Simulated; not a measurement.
# Fe(100) / 4 layers Cr(100) / Fe(100): conductance against the span of the transmission's k-mesh

A convergence study of Fe(100) / 4 layers Cr(100) / Fe(100) over the span of the transmission's k-mesh.

Program: an electronic-structure code. Level of theory: plane-wave DFT, PBE, PAW files, collinear spin; ballistic transport by layer matching (Landauer), zero bias. Results are calculated unless marked as measured.

## Step 1: The starting structure

The cell holds 16 atoms: 12 Fe and 4 Cr. Its edges and angles: a = 2.866 Å, b = 2.866 Å, c = 23.037 Å, α = 90.0°, β = 90.0°, γ = 90.0°. It derives from Fe and Cr. Regions: lead, 12 atoms (12 Fe); films, 4 atoms (4 Cr). The structure is stacked along c, and the current runs across the ab planes.

## Step 2: Rung 1

This rung of a ladder sets the span of the transmission's k-mesh to 10 Å. Energies from -0.27 to 0.27 eV in steps of 0.036 eV cover the slope of the Fermi function at 300 K, so the program can form a conductance.

input.yaml

```yaml
crystal:
  lattice:
    - [2.8665, 0.0, 0.0]
    - [0.0, 2.8665, 0.0]
    - [0.0, 0.0, 23.0370350028]
  atoms:
    - { symbol: Fe, position: [0.0, 0.0, 0.0311075188], spin: 3.0 }
    - { symbol: Fe, position: [0.5, 0.5, 0.0933225565], spin: 3.0 }
    - { symbol: Fe, position: [0.0, 0.0, 0.1555375941], spin: 3.0 }
    - { symbol: Fe, position: [0.5, 0.5, 0.2177526318], spin: 3.0 }
    - { symbol: Fe, position: [0.0, 0.0, 0.2799676694], spin: 3.0 }
    - { symbol: Fe, position: [0.5, 0.5, 0.3421827071], spin: 3.0 }
    - { symbol: Cr, position: [0.0, 0.0, 0.4049676694] }
    - { symbol: Cr, position: [0.5, 0.5, 0.4683225565] }
    - { symbol: Cr, position: [0.0, 0.0, 0.5316774435] }
    - { symbol: Cr, position: [0.5, 0.5, 0.5950323306] }
    - { symbol: Fe, position: [0.0, 0.0, 0.6578172929], spin: 3.0 }
    - { symbol: Fe, position: [0.5, 0.5, 0.7200323306], spin: 3.0 }
    - { symbol: Fe, position: [0.0, 0.0, 0.7822473682], spin: 3.0 }
    - { symbol: Fe, position: [0.5, 0.5, 0.8444624059], spin: 3.0 }
    - { symbol: Fe, position: [0.0, 0.0, 0.9066774435], spin: 3.0 }
    - { symbol: Fe, position: [0.5, 0.5, 0.9688924812], spin: 3.0 }
magnetization:
  spin_polarized: true
kpoints:
  mp_grid: { grid: [11, 11, 2] }
hamiltonian:
  xc: pbe
scf:
  occupations: { method: fermi_dirac, width: 0.1 }
output:
  transmission: { leads: [[0, 1]], kmesh: [4, 4], e_range: [-0.27, 0.27], de: 0.036 }
```

On the command line:

```sh
> dft run input.yaml --threads 4 --pin off --max-ram 8192MiB --backend cpu --events-out ev --progress --plain --runs-dir out
```

Numbers of over 12 decimals in the logs are rounded to 6 here.

The program printed:

```text
Engine: dft, x86_64-unknown-linux-gnu
Pseudopotentials: kind: paw
Pseudopotential: Fe, paw, valence charge 16, recommended cutoff 420 eV (normal), Fe.paw
Pseudopotential: Cr, paw, valence charge 14, recommended cutoff 420 eV (normal), Cr.paw
Functional definition: PBE
  parameter kappa = 0.804
  parameter beta = 0.066725
  exchange = pbe_x(kappa = kappa, mu = beta*pi^2/3)
  correlation = pbe_c(beta = beta)
Crystal: 16 atoms, lattice volume = 189.291 Å³
Basis set: ecut = 420 eV, 3697 PW (Γ)
Bands: 171, of which v1, the nominal top of the filled ones, is band 124 counted from 1 (123 counted from 0)
Symmetry: 16 space group operations
Space group: P4/nmm (ITA 129), of the structure as read, at distance tolerance 5.7e-5 Å
Magnetic group: BNS 129.411 (UNI 1071), of the structure as read, at distance tolerance 5.7e-5 Å
k-points: 42 of 242
Non-local potential: Fe, projectors of the file, l = 0: 3, l = 1: 2, l = 2: 3, l = 3: 1
Non-local potential: Cr, projectors of the file, l = 0: 3, l = 1: 2, l = 2: 3, l = 3: 1
PAW form: soft (Blöchl's): semilocal exchange-correlation on the pseudo side does not see the compensation charge
PAW one-centre angular grid: Fe, 590 points (default); XC on 64 Gauss nodes
PAW one-centre angular grid: Cr, 590 points (default); XC on 64 Gauss nodes
Initial density: superposition of atomic densities (chi_scale 0.1, normalization cell)
Starting moments: Σ|m| = 36 μB on 12 of 16 sites
Initial wavefunctions: pseudopotential atomic-orbital guess
Functional: x = pbe(κ = 0.804, μ = 0.219515), c = pbe(β = 0.066725)
SCF iter   1: F=—  HF=-67285.019102 eV  |F-HF|=—  |Δ(HF+E_count)|=         —  Δρ=1.16e-1 (↑1.16e-1 ↓7.59e-2)  dr2=5.78e1  dr2_m=5.11e0  M=25.803 μB ∫|m|=27.350 μB  β_m=0.30  ethr=3.10e-3  ⟨swp⟩=4.2  Hψ=40738  notcnv=0  defer=202
Mixer restart at iter 1: flushing history
preconditioner: auto → Kerker (q_TF=auto, 2.854 Å⁻¹)  [metal: Δε(μ)=0.004 eV  Ē_g=6.491 eV  σ=0.100 eV  W_gap=0.01  n_scr=72 (ndim 8)  ℏωp=29.6 eV  f_vac=0.000  D(μ)=12.30/eV (n_scr^D=144)]
spin=Collinear: Kerker preconditioning applied to the charge; magnetization (m = ρ↑ − ρ↓) channel mixes plain (no charge-response kernel on spin).
SCF iter   2: F=—  HF=-67274.032146 eV  |F-HF|=—  |Δ(HF+E_count)|=    1.10e1  Δρ=5.55e-2 (↑5.55e-2 ↓4.39e-2)  dr2=3.07e1  dr2_m=1.50e0  M=26.456 μB ∫|m|=28.672 μB  β_m=0.44  ethr=3.10e-3  ⟨swp⟩=2.9  Hψ=26403  notcnv=0  defer=1162
SCF iter   3: F=—  HF=-67274.963496 eV  |F-HF|=—  |Δ(HF+E_count)|=   9.31e-1  Δρ=1.74e-2 (↑1.50e-2 ↓1.74e-2)  dr2=9.05e0  dr2_m=2.25e-1  M=26.373 μB ∫|m|=29.275 μB  β_m=0.58  ethr=3.10e-3  ⟨swp⟩=2.3  Hψ=24969  notcnv=0  defer=1134
[...]
E_kinetic    = 5563.263170
  E_local      = -32153.240485  (includes V_loc(G=0)·N_el)
  E_nonlocal   = 2937.984601
  E_hartree    = 13713.522264
  E_xc         = -1970.064339
  E_vxc        = -2529.835753  (∫ρ·V_xc dr)
  E_paw        = -21174.602227  (= ΣΔE_a)
  E_vpaw       = -4542.461436  (= ΣTr[D̂ρ^β])
  E_aug_tail   = 0.010822  (compensation charges beyond the density's cutoff)
  E_ewald      = -34192.972258
  E_smearing   = -0.499785  (= −TS)
  E_closure    = 0.000000  (closes the sum)
  Σ components = -67276.598236   (vs F -67276.598236, Δ=0.00e0)
--- Band table (eV; the first three rows and the last of 84) ---
  k-point 0 ↑: bands = [... 120 lower, 16.9300, 17.0388, 17.1498, 17.1498, 17.1559, 17.1802, 17.1802, 17.1895, ... 43 higher]
  k-point 1 ↑: bands = [... 120 lower, 16.9337, 17.0352, 17.1087, 17.1087, 17.1374, 17.1945, 17.2528, 17.2528, ... 43 higher]
  k-point 2 ↑: bands = [... 120 lower, 16.9045, 17.0035, 17.0184, 17.1008, 17.1157, 17.1319, 17.1815, 17.2649, ... 43 higher]
  k-point 41 ↓: bands = [... 120 lower, 19.5319, 19.5512, 19.5529, 19.5738, 19.5917, 19.6388, 19.6490, 19.7135, ... 43 higher]
--- Transmission ---
  basis      : 69 plane waves across, 31 finite elements along
  points     : 6, standing for a mesh of 4 x 4
  filling    : by the input's occupations and mesh, since the crystals that have channels conduct as metals do. If one of these is a semiconductor, that mesh has misplaced its level
  energies   : 16 from -0.270000 to 0.270000 eV about the Fermi level, 0.036000 eV apart; the leads are filled to 0.000000 eV, and channels, transmission and decay are at 0.018000 eV
  crystal 0  : Fe2, at the sites [0, 1], period 2.8665 Å, over 17.20 Å; its Hamiltonian steps by up to 51.2 meV: too much for a lead, lay more layers or, if its atoms are ordered, name the step of that order
    offset         : up to 0.0000 Å between an atom of the period and one for which it stands
    filled         : 106.6 meV under the level at which it is neutral
    channels       : 1.875000e0 up, 1.375000e0 down
    conductance    : 1.5007e15 S/m² at 300 K; may be off by some 0.0 % by where its bands' edges are placed, 132.9 % from the k-mesh, 3.2 % from the distance to neutral
    slowest decay  : 0.0950 /Å at (0.5000, 0.2500)
  junction   : crystal 0 to crystal 0, 0.00 to 20.17 Å
    transmission   : 3.375060e-1 up, 7.967677e-1 down
    conductance    : 5.4764e14 S/m² at 300 K (1.3443e15 on every other point, 5.4263e14 on every other energy)
    error estimate : 0.9 % from the energy spacing and 0.1 % from band edges of the leads and from resonances (wavevectors taken as independent; lower de), 218.7 % from the k-mesh, 25.0 % from the steps of its leads' Hamiltonians or their offsets (lay more layers), 27.7 % from the distance to neutral
    resistance     : 8.0221e-4 Ω µm² beyond half of each lead's own
Error: SIGTERM received: cancelled ahead of the end of the searches for a lower state and the checks behind the self-consistent cycle: the result that stood is reported, with what was made of it, and may lie above the state on which the run would have ended. A resume of <dir> goes on from the state saved last, or from a result that was left at `state.next`, and makes the searches and checks that nothing else bars: give the resume the same folder of runs
Name the folder of runs with --runs-dir
[key lines of the parts left out:]
SCF converged after 20 iterations
Magnetization: 26.1790 μB (137.0895 up, 110.9105 down)
Free energy (F): -67276.598236 eV
Fermi energy:    18.002863 eV
```

Elapsed: 2.4 min, on 4 threads of Intel Xeon Platinum 8488C (Sapphire Rapids), shared host; peak memory 2.6 GiB.

The run was cut off at its time limit.

The program's message: “Error: SIGTERM received: cancelled ahead of the end of the searches for a lower state and the checks behind the self-consistent cycle: the result that stood is reported, with what was made of it, and …”

## Step 3: Rung 2

This rung of a ladder sets the span of the transmission's k-mesh to 20 Å.

Edit input.yaml of step 2 so:

```diff
@@ -31,2 +31,2 @@
 output:
-  transmission: { leads: [[0, 1]], kmesh: [4, 4], e_range: [-0.27, 0.27], de: 0.036 }
+  transmission: { leads: [[0, 1]], kmesh: [8, 8], e_range: [-0.27, 0.27], de: 0.036 }
```

The program printed:

```text
Engine: dft, x86_64-unknown-linux-gnu
Pseudopotentials: kind: paw
Pseudopotential: Fe, paw, valence charge 16, recommended cutoff 420 eV (normal), Fe.paw
Pseudopotential: Cr, paw, valence charge 14, recommended cutoff 420 eV (normal), Cr.paw
Functional definition: PBE
  parameter kappa = 0.804
  parameter beta = 0.066725
  exchange = pbe_x(kappa = kappa, mu = beta*pi^2/3)
  correlation = pbe_c(beta = beta)
Crystal: 16 atoms, lattice volume = 189.291 Å³
Basis set: ecut = 420 eV, 3697 PW (Γ)
Bands: 171, of which v1, the nominal top of the filled ones, is band 124 counted from 1 (123 counted from 0)
Symmetry: 16 space group operations
Space group: P4/nmm (ITA 129), of the structure as read, at distance tolerance 5.7e-5 Å
Magnetic group: BNS 129.411 (UNI 1071), of the structure as read, at distance tolerance 5.7e-5 Å
k-points: 42 of 242
Non-local potential: Fe, projectors of the file, l = 0: 3, l = 1: 2, l = 2: 3, l = 3: 1
Non-local potential: Cr, projectors of the file, l = 0: 3, l = 1: 2, l = 2: 3, l = 3: 1
PAW form: soft (Blöchl's): semilocal exchange-correlation on the pseudo side does not see the compensation charge
PAW one-centre angular grid: Fe, 590 points (default); XC on 64 Gauss nodes
PAW one-centre angular grid: Cr, 590 points (default); XC on 64 Gauss nodes
Initial density: superposition of atomic densities (chi_scale 0.1, normalization cell)
Starting moments: Σ|m| = 36 μB on 12 of 16 sites
Initial wavefunctions: pseudopotential atomic-orbital guess
Functional: x = pbe(κ = 0.804, μ = 0.219515), c = pbe(β = 0.066725)
SCF iter   1: F=—  HF=-67285.019102 eV  |F-HF|=—  |Δ(HF+E_count)|=         —  Δρ=1.16e-1 (↑1.16e-1 ↓7.59e-2)  dr2=5.78e1  dr2_m=5.11e0  M=25.803 μB ∫|m|=27.350 μB  β_m=0.30  ethr=3.10e-3  ⟨swp⟩=4.2  Hψ=40738  notcnv=0  defer=202
Mixer restart at iter 1: flushing history
preconditioner: auto → Kerker (q_TF=auto, 2.854 Å⁻¹)  [metal: Δε(μ)=0.004 eV  Ē_g=6.491 eV  σ=0.100 eV  W_gap=0.01  n_scr=72 (ndim 8)  ℏωp=29.6 eV  f_vac=0.000  D(μ)=12.30/eV (n_scr^D=144)]
spin=Collinear: Kerker preconditioning applied to the charge; magnetization (m = ρ↑ − ρ↓) channel mixes plain (no charge-response kernel on spin).
SCF iter   2: F=—  HF=-67274.032146 eV  |F-HF|=—  |Δ(HF+E_count)|=    1.10e1  Δρ=5.55e-2 (↑5.55e-2 ↓4.39e-2)  dr2=3.07e1  dr2_m=1.50e0  M=26.456 μB ∫|m|=28.672 μB  β_m=0.44  ethr=3.10e-3  ⟨swp⟩=2.9  Hψ=26403  notcnv=0  defer=1162
SCF iter   3: F=—  HF=-67274.963496 eV  |F-HF|=—  |Δ(HF+E_count)|=   9.31e-1  Δρ=1.74e-2 (↑1.50e-2 ↓1.74e-2)  dr2=9.05e0  dr2_m=2.25e-1  M=26.373 μB ∫|m|=29.275 μB  β_m=0.58  ethr=3.10e-3  ⟨swp⟩=2.3  Hψ=24969  notcnv=0  defer=1134
[...]
E_kinetic    = 5563.263170
  E_local      = -32153.240485  (includes V_loc(G=0)·N_el)
  E_nonlocal   = 2937.984601
  E_hartree    = 13713.522264
  E_xc         = -1970.064339
  E_vxc        = -2529.835753  (∫ρ·V_xc dr)
  E_paw        = -21174.602227  (= ΣΔE_a)
  E_vpaw       = -4542.461436  (= ΣTr[D̂ρ^β])
  E_aug_tail   = 0.010822  (compensation charges beyond the density's cutoff)
  E_ewald      = -34192.972258
  E_smearing   = -0.499785  (= −TS)
  E_closure    = 0.000000  (closes the sum)
  Σ components = -67276.598236   (vs F -67276.598236, Δ=0.00e0)
--- Band table (eV; the first three rows and the last of 84) ---
  k-point 0 ↑: bands = [... 120 lower, 16.9300, 17.0388, 17.1498, 17.1498, 17.1559, 17.1802, 17.1802, 17.1895, ... 43 higher]
  k-point 1 ↑: bands = [... 120 lower, 16.9337, 17.0352, 17.1087, 17.1087, 17.1374, 17.1945, 17.2528, 17.2528, ... 43 higher]
  k-point 2 ↑: bands = [... 120 lower, 16.9045, 17.0035, 17.0184, 17.1008, 17.1157, 17.1319, 17.1815, 17.2649, ... 43 higher]
  k-point 41 ↓: bands = [... 120 lower, 19.5319, 19.5512, 19.5529, 19.5738, 19.5917, 19.6388, 19.6490, 19.7135, ... 43 higher]
--- Transmission ---
  basis      : 69 plane waves across, 31 finite elements along
  points     : 15, standing for a mesh of 8 x 8
  filling    : by the input's occupations and mesh, since the crystals that have channels conduct as metals do. If one of these is a semiconductor, that mesh has misplaced its level
  energies   : 16 from -0.270000 to 0.270000 eV about the Fermi level, 0.036000 eV apart; the leads are filled to 0.000000 eV, and channels, transmission and decay are at 0.018000 eV
  crystal 0  : Fe2, at the sites [0, 1], period 2.8665 Å, over 17.20 Å; its Hamiltonian steps by up to 51.2 meV: too much for a lead, lay more layers or, if its atoms are ordered, name the step of that order
    offset         : up to 0.0000 Å between an atom of the period and one for which it stands
    filled         : 12.0 meV over the level at which it is neutral
    channels       : 1.843750e0 up, 8.437500e-1 down
    conductance    : 1.2642e15 S/m² at 300 K; may be off by some 0.0 % by where its bands' edges are placed, 23.6 % from the k-mesh, 1.4 % from the distance to neutral
    slowest decay  : 0.0694 /Å at (0.5000, 0.1250)
  junction   : crystal 0 to crystal 0, 0.00 to 20.17 Å
    transmission   : 3.125246e-1 up, 5.568080e-1 down
    conductance    : 4.2602e14 S/m² at 300 K (5.4764e14 on every other point, 4.2438e14 on every other energy)
    error estimate : 0.4 % from the energy spacing and 0.0 % from band edges of the leads and from resonances (wavevectors taken as independent; lower de), 39.2 % from the k-mesh, 45.8 % from the steps of its leads' Hamiltonians or their offsets (lay more layers), 0.8 % from the distance to neutral
    resistance     : 9.5972e-4 Ω µm² beyond half of each lead's own
Error: SIGTERM received: cancelled ahead of the end of the searches for a lower state and the checks behind the self-consistent cycle: the result that stood is reported, with what was made of it, and may lie above the state on which the run would have ended. A resume of <dir> goes on from the state saved last, or from a result that was left at `state.next`, and makes the searches and checks that nothing else bars: give the resume the same folder of runs
Name the folder of runs with --runs-dir
[key lines of the parts left out:]
SCF converged after 20 iterations
Magnetization: 26.1790 μB (137.0895 up, 110.9105 down)
Free energy (F): -67276.598236 eV
Fermi energy:    18.002863 eV
```

The job ended after 3.3 min (4 threads; peak memory 2.6 GiB).

The run was cut off at the time limit after its SCF cycle had converged; no result of it is taken.

The program's message: “Error: SIGTERM received: cancelled ahead of the end of the searches for a lower state and the checks behind the self-consistent cycle: the result that stood is reported, with what was made of it, and …”

## Step 4: Rung 3

This rung of a ladder sets the span of the transmission's k-mesh to 35 Å.

Edit input.yaml of step 3 so:

```diff
@@ -31,2 +31,6 @@
 output:
-  transmission: { leads: [[0, 1]], kmesh: [8, 8], e_range: [-0.27, 0.27], de: 0.036 }
+  transmission:
+    leads: [[0, 1]]
+    kmesh: [14, 14]
+    e_range: [-0.27, 0.27]
+    de: 0.036
```

The program printed:

```text
[...]
Crystal: 16 atoms, lattice volume = 189.291 Å³
Basis set: ecut = 420 eV, 3697 PW (Γ)
Bands: 171, of which v1, the nominal top of the filled ones, is band 124 counted from 1 (123 counted from 0)
Symmetry: 16 space group operations
[...]
k-points: 42 of 242
[...]
Starting moments: Σ|m| = 36 μB on 12 of 16 sites
[...]
SCF iter   1: F=—  HF=-67285.019102 eV  |F-HF|=—  |Δ(HF+E_count)|=         —  Δρ=1.16e-1 (↑1.16e-1 ↓7.59e-2)  dr2=5.78e1  dr2_m=5.11e0  M=25.803 μB ∫|m|=27.350 μB  β_m=0.30  ethr=3.10e-3  ⟨swp⟩=4.2  Hψ=40738  notcnv=0  defer=202
[...]
SCF iter  20: F=-67276.598236 eV  HF=-67276.598236 eV  |F-HF|=4.66e-8  |Δ(HF+E_count)|=   4.83e-9  Δρ=1.54e-6 (↑1.46e-6 ↓1.54e-6)  dr2=4.77e-8  dr2_m=2.49e-10  M=26.179 μB ∫|m|=29.176 μB  ethr=1.91e-11  ⟨swp⟩=7.1  Hψ=42603  notcnv=0
SCF 1 converged in 20 iterations: F = -67276.598236 eV  dr2 = 4.77e-8
[...]
transmission: 225 of 2232 steps passed
transmission: 450 of 2232 steps passed
[...]
transmission: 2232 of 2232 steps passed
Symmetry: 8 space group operations
[...]
SCF iter  11: F=-67276.598236 eV  HF=-67276.598236 eV  |F-HF|=5.71e-8  |Δ(HF+E_count)|=  7.86e-10  Δρ=1.49e-6 (↑1.49e-6 ↓1.47e-6)  dr2=5.98e-8  dr2_m=1.06e-9  M=26.179 μB ∫|m|=29.176 μB  ethr=1.92e-11  ⟨swp⟩=1.0  Hψ=27992  notcnv=0
SCF 2 converged in 11 iterations: F = -67276.598236 eV  dr2 = 5.98e-8
[...]
WARN: the run takes no state from an SCF along what the orbitals of the run's state read of its open shells (or to have them read: on a GPU, or by another smearing), with 8 of the crystal's symmetry operations given up: the memory left no room for the minimisation of its SCF, so that no field was tried
SCF converged after 20 iterations
Magnetization: 26.1790 μB (137.0895 up, 110.9105 down)
Absolute magnetization: 29.1778 μB (∫|ρ↑−ρ↓|, with the PAW one-centre terms)
[...]
Per-site moments (μB) at R_I (Å): [(2.284309, 1.024016), (2.282959, 1.024016), (2.317402, 1.024016), (2.340462, 1.024016), (2.426590, 1.024016), (2.026766, 1.024016), (-0.332811, 1.027152), (0.080476, 1.030307), (0.080476, 1.030307), (-0.332811, 1.027152), (2.026766, 1.024016), (2.426590, 1.024016), (2.340462, 1.024016), (2.317402, 1.024016), (2.282959, 1.024016), (2.284309, 1.024016)]
Free energy (F): -67276.598236 eV
[...]
Internal energy: -67276.098452 eV  (E = F + TS)
E sigma→0 (E₀):  -67276.348344 eV
Entropy (-TS):   -0.499785 eV (-31.237 meV/atom)
Fermi energy:    18.002863 eV
[...]
--- Band table (eV; the first three rows and the last of 84) ---
  k-point 0 ↑: bands = [... 120 lower, 16.9300, 17.0388, 17.1498, 17.1498, 17.1559, 17.1802, 17.1802, 17.1895, ... 43 higher]
  k-point 1 ↑: bands = [... 120 lower, 16.9337, 17.0352, 17.1087, 17.1087, 17.1374, 17.1945, 17.2528, 17.2528, ... 43 higher]
  k-point 2 ↑: bands = [... 120 lower, 16.9045, 17.0035, 17.0184, 17.1008, 17.1157, 17.1319, 17.1815, 17.2649, ... 43 higher]
  k-point 41 ↓: bands = [... 120 lower, 19.5319, 19.5512, 19.5529, 19.5738, 19.5917, 19.6388, 19.6490, 19.7135, ... 43 higher]
--- Transmission ---
  basis      : 69 plane waves across, 31 finite elements along
  points     : 36, standing for a mesh of 14 x 14
[...]
filled         : 2.1 meV over the level at which it is neutral
    channels       : 1.969388e0 up, 9.897959e-1 down
[...]
slowest decay  : 0.0461 /Å at (0.5000, 0.2857)
  junction   : crystal 0 to crystal 0, 0.00 to 20.17 Å
    transmission   : 3.987807e-1 up, 7.573941e-1 down
[...]
resistance     : 6.2733e-4 Ω µm² beyond half of each lead's own
```

Elapsed: 4.4 min, on 4 threads; peak memory 2.7 GiB.

This step gave:

```yaml
free_energy: -67276.5982 eV
energy_at_zero_smearing: -67276.3483 eV
fermi_energy: 18.00 eV
magnetization: 26.18 μB
absolute_magnetization: 29.18 μB
cell_area: 8.217 Å²
step_of_the_lead_s_potential: 51.2 meV
ballistic_conductance_of_the_lead: 1.39e15 S/m²
estimated_errors_of_the_lead_s_conductance: 0, 8.6, 0.1 % (band edges, k-mesh, distance from neutral)
lead_conductance_per_cell: 1.469 G₀
conductance_of_the_junction: 5.23e14 S/m²
junction_conductance_per_cell: 0.5543 G₀
estimated_errors_of_the_junction_s_conductance: 0.1, 0.2, 15.1, 610.5, 0.1 % (energy step, band edges, k-mesh, leads' steps, distance from neutral)
area_resistance_that_the_stack_adds_contact_term_taken_off_spin_by_spin: 0.6273 fΩ m²
```

Per spin. Transmission, zone mean against energy, zero at the Fermi level:

```tsv
energy (eV)	T up	T down
-0.270	0.346	0.784
-0.234	0.341	0.784
-0.198	0.325	0.740
-0.162	0.293	0.720
-0.126	0.250	0.736
-0.090	0.290	0.732
-0.054	0.355	0.705
-0.018	0.383	0.712
0.018	0.399	0.757
0.054	0.397	0.720
0.090	0.428	0.662
0.126	0.338	0.658
0.162	0.330	0.692
0.198	0.365	0.705
0.234	0.301	0.713
0.270	0.250	0.705
```

The lead's potential steps by 51 meV from period to period, which the log calls too much for a lead. The program estimates the junction's conductance to 15 % from the k-mesh, 0.1 % from the leads' distance from neutral and 610 % from their steps; more lead layers would test the latter.

(Part 1 of 2 ends here.)

[Logs are printed without paths, hosts, clocks, repeated set-up lines and the standing remarks that a program may print on its own settings, such as how far it seeks lower states.]

[Hosts, paths, dates, database ids (printed as entryN), source tags and the programs' standing remarks are cut or masked in the printed files.]
